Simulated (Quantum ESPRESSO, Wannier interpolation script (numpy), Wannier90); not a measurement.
# Berry curvature and Hall response of 1T VSSe monolayer, part 2 of 3

Wanted: a Wannier model of 1T VSSe monolayer with spin–orbit coupling, checked against the run, and its Hall response.

Quantum ESPRESSO and Wannier90; PBE, plane waves, spinors with spin–orbit coupling; Wannier interpolation.

So far. Step 3 (Relaxation): Over 3 geometries the lattice constant goes from 3.269 to 3.268 Å and the thickness between the outer atoms from 3.04 to 3.04 Å; the total force ends at 0.01 eV/Å. Step 4 (The state with spin–orbit coupling): The largest moment ends at 0.68 μB, far under the largest typed one.

## 8. Wannier90

Level of this step: PBE plane-wave DFT on spinors with spin-orbit coupling, PseudoDojo norm-conserving fully relativistic potentials; Wannier functions (Wannier90).

The subspace is chosen for smoothness across the zone with the frozen states kept; with no localisation steps the functions are the projections of the trial orbitals on that subspace.

File w.win:

```
num_wann = 28
num_bands = 94
exclude_bands = 1-18
dis_win_max = 22.7
dis_froz_max = 3.59
dis_num_iter = 100
dis_conv_tol = 1e-7
dis_mix_ratio = 0.8
num_iter = 0
conv_tol = 1e-6
conv_window = 4
num_print_cycles = 50
guiding_centres = true
spinors = true
spn_formatted = true
write_u_matrices = true
begin projections
f=0.000000,0.000000,0.505118:s;d
f=0.333333,0.666667,0.592089:s;p
f=0.666667,0.333333,0.402793:s;p
end projections
begin unit_cell_cart
ang
 3.26799452 0.00000000 0.00000000
 -1.63399726 2.83016627 0.00000000
 0.00000000 0.00000000 16.06000000
end unit_cell_cart
begin atoms_frac
V 0.00000000 0.00000000 0.50511847
S 0.33333333 0.66666667 0.59208867
Se 0.66666667 0.33333333 0.40279286
end atoms_frac
mp_grid = 5 5 1
begin kpoints
 0.0000000000 0.0000000000 0.0000000000
 0.0000000000 0.2000000000 0.0000000000
 0.0000000000 0.4000000000 0.0000000000
 ... (the rest of the uniform mesh)
end kpoints
```

Run with:

```sh
OMP_NUM_THREADS=1 mpirun -n 4 wannier90.x w > wannier90.out
```

Log:

```text
[excerpt: banners, tables of k-points and intermediate centres left out]
                                    SYSTEM
                                    ------
                              Lattice Vectors (Ang)
                    a_1     3.267995   0.000000   0.000000
                    a_2    -1.633997   2.830166   0.000000
                    a_3     0.000000   0.000000  16.060000
                   Unit Cell Volume:     148.53842  (Ang^3)
                        Reciprocal-Space Vectors (Ang^-1)
                    b_1     1.922643   1.110038  -0.000000
                    b_2     0.000000   2.220076   0.000000
                    b_3     0.000000  -0.000000   0.391232
 *----------------------------------------------------------------------------*
 |   Site       Fractional Coordinate          Cartesian Coordinate (Ang)     |
 +----------------------------------------------------------------------------+
 | v    1   0.00000   0.00000   0.50512   |    0.00000   0.00000   8.11220    |
 | s    1   0.33333   0.66667   0.59209   |   -0.00000   1.88678   9.50894    |
 | se   1   0.66667   0.33333   0.40279   |    1.63400   0.94339   6.46885    |
 *----------------------------------------------------------------------------*
                                ------------
[... cut ...]
  WF centre and spread   10  ( -0.000000, -0.012308,  8.120487 )     0.94073948
  WF centre and spread   11  (  0.000000,  0.012617,  8.119085 )     0.90848412
  WF centre and spread   12  (  0.000000,  0.012326,  8.120487 )     0.94073983
  WF centre and spread   13  ( -0.000016,  1.886787,  9.467639 )     1.22163164
  WF centre and spread   14  ( -0.000016,  1.886787,  9.468203 )     1.20460072
  WF centre and spread   15  ( -0.000000,  1.886778,  9.453981 )     1.81342312
  WF centre and spread   16  ( -0.000000,  1.886778,  9.455023 )     1.71366428
  WF centre and spread   17  (  0.000016,  1.918638,  9.423199 )     1.69098309
  WF centre and spread   18  (  0.000016,  1.919224,  9.417290 )     1.66410220
  WF centre and spread   19  ( -0.000000,  1.853438,  9.423199 )     1.69102260
  WF centre and spread   20  ( -0.000000,  1.852898,  9.417290 )     1.66413938
  WF centre and spread   21  (  1.634012,  0.943380,  6.476218 )     1.04590129
  WF centre and spread   22  (  1.634012,  0.943380,  6.474974 )     1.03730768
  WF centre and spread   23  (  1.633997,  0.943389,  6.508510 )     1.92796137
  WF centre and spread   24  (  1.633997,  0.943389,  6.529934 )     1.78812921
  WF centre and spread   25  (  1.633984,  1.033770,  6.451695 )     1.56227136
  WF centre and spread   26  (  1.633985,  1.046607,  6.459938 )     1.51524459
  WF centre and spread   27  (  1.633998,  0.849992,  6.451698 )     1.56241711
  WF centre and spread   28  (  1.633998,  0.836995,  6.459939 )     1.51538543
  Sum of centres and spreads ( 13.071957, 22.632446,222.480340 )    38.39340139
         Spreads (Ang^2)       Omega I      =    26.762820388
        ================       Omega D      =     0.040025148
                               Omega OD     =    11.590555870
    Final Spread (Ang^2)       Omega Total  =    38.393401406
 Writing checkpoint file w.chk... done
 *---------------------------------------------------------------------------*
 |                               PLOTTING                                    |
 *---------------------------------------------------------------------------*
 *===========================================================================*
 *===========================================================================*
 All done: wannier90 exiting
```

Wannier90's subspace iteration was stopped at its cap, which is common practice; the check of the interpolation is the first test of the model.

Read from the output:

```yaml
gauge_invariant_spread: 26.76 Å²
diagonal_spread: 0.04003 Å²
off_diagonal_spread: 11.59 Å²
total_spread: 38.39 Å²
```

## 9. Check of the interpolation

Before any sum the model is held against the path.

File w.win:

```
(the same file with)
geninterp = true
```

Run with:

```sh
OMP_NUM_THREADS=1 postw90.x w > geninterp.out
```

Log:

```text
[excerpt: banners, tables of k-points and intermediate centres left out]
                                    SYSTEM
                                    ------
                              Lattice Vectors (Ang)
                    a_1     3.267995   0.000000   0.000000
                    a_2    -1.633997   2.830166   0.000000
                    a_3     0.000000   0.000000  16.060000
                   Unit Cell Volume:     148.53842  (Ang^3)
                        Reciprocal-Space Vectors (Ang^-1)
                    b_1     1.922643   1.110038  -0.000000
                    b_2     0.000000   2.220076   0.000000
                    b_3     0.000000  -0.000000   0.391232
 *----------------------------------------------------------------------------*
 |   Site       Fractional Coordinate          Cartesian Coordinate (Ang)     |
 +----------------------------------------------------------------------------+
 | v    1   0.00000   0.00000   0.50512   |    0.00000   0.00000   8.11220    |
 | s    1   0.33333   0.66667   0.59209   |   -0.00000   1.88678   9.50894    |
 | se   1   0.66667   0.33333   0.40279   |    1.63400   0.94339   6.46885    |
 *----------------------------------------------------------------------------*
 *-------------------------------- POSTW90 -----------------------------------*
 |  Number of Wannier Functions               :                28             |
 |  Number of electrons per state             :                 1             |
 |  Scissor shift applied to conduction bands :             0.000             |
 |  Number of valence bands                   :       not defined             |
 |  Fermi energy (eV)                         :             0.000             |
 |  Output verbosity (1=low, 5=high)          :                 1             |
[... cut ...]
 *----------------------------------------------------------------------------*
 *----------------------------------------------------------------------------*
 *------------------------Generic Band Interpolation--------------------------*
 |  Compute Properties at given k-points      :                 T             |
 |  Calculate band gradients                  :                 F             |
 |  Write data into a single file             :                 T             |
 *----------------------------------------------------------------------------*
 *---------------------------------- K-MESH ----------------------------------*
 +----------------------------------------------------------------------------+
 |                    Distance to Nearest-Neighbour Shells                    |
 |                    ------------------------------------                    |
 |          Shell             Distance (Ang^-1)          Multiplicity         |
 |          -----             -----------------          ------------         |
 +----------------------------------------------------------------------------+
 | The b-vectors are chosen automatically                                     |
 | The following shells are used:                       1,  2                 |
 +----------------------------------------------------------------------------+
 |                        Shell   # Nearest-Neighbours                        |
 |                        -----   --------------------                        |
 |                          1               2                                 |
 |                          2               6                                 |
 +----------------------------------------------------------------------------+
 | Completeness relation is fully satisfied [Eq. (B1), PRB 56, 12847 (1997)]  |
 +----------------------------------------------------------------------------+
 |                  b_k Vectors (Ang^-1) and Weights (Ang^2)                  |
 |                  ----------------------------------------                  |
 |            No.         b_k(x)      b_k(y)      b_k(z)        w_b           |
 |            ---        --------------------------------     --------        |
 +----------------------------------------------------------------------------+
 |                           b_k Directions (Ang^-1)                          |
 |                           -----------------------                          |
 |            No.           x           y           z                         |
 |            ---        --------------------------------                     |
 +----------------------------------------------------------------------------+
 Reading restart information from file w.chk :
 written on   at 01:22:59 ... done
 *---------------------------------------------------------------------------*
 |                      Generic Band Interpolation routines                  |
 *---------------------------------------------------------------------------*
 |                                All done.                                  |
 *---------------------------------------------------------------------------*
 *===========================================================================*
 *===========================================================================*
 All done: postw90 exiting
```

Hardware: 1 MPI rank.

Wannier model against the run's bands. The electronic bands at the labelled points (eV, zero at the Fermi level; # counts the bands kept):

```tsv
point	#10	#11	#12	#13	#14	#15	#16	#17
Γ	-0.47	-0.09	0.37	0.38	0.60	0.65	0.68	0.84
halfway	-1.59	-1.16	-0.85	-0.60	0.12	0.72	0.92	1.41
M	-2.35	-1.03	-0.99	-0.95	-0.28	0.50	0.94	1.37
halfway	-2.55	-2.42	-2.37	-0.08	0.56	0.61	0.81	1.44
K	-2.81	-2.73	-2.71	0.42	0.54	0.60	1.30	1.33
halfway	-1.98	-1.52	-1.42	-0.25	0.47	0.53	0.99	1.10
Γ	-0.47	-0.09	0.37	0.38	0.60	0.65	0.68	0.84
```

The same for DFT:

```tsv
point	#10	#11	#12	#13	#14	#15	#16	#17
Γ	-0.47	-0.09	0.37	0.38	0.60	0.65	0.68	0.84
M	-2.36	-1.05	-1.03	-0.96	-0.29	0.51	0.97	1.39
K	-2.82	-2.71	-2.70	0.43	0.54	0.58	1.30	1.31
Γ	-0.47	-0.09	0.37	0.38	0.60	0.65	0.68	0.84
```

Read from the output:

```
miss along the path near the Fermi energy, r.m.s.  : 0.0088 eV
miss along the path near the Fermi energy, largest : 0.0357 eV
```

(Continued in part 3 of 3.)

[Logs and program files are shortened in this print: banners, set-up blocks, solver, clock and traceback lines can be left out without a mark of their own.]

[Logs are printed without paths, hosts, clocks, repeated set-up lines and the standing remarks that a program may print on its own settings, such as how far it seeks lower states.]

[Hosts, paths, dates, database ids (printed as entryN), source tags and the programs' standing remarks are cut or masked in the printed files.]

[Where a cell is said to come from a database of computed structures, the database is the Materials Project.]

[Lattice constants of own cells that a recipe calls measured were typed without a cited source.]

[This study's Quantum ESPRESSO runs used version 7.5.]
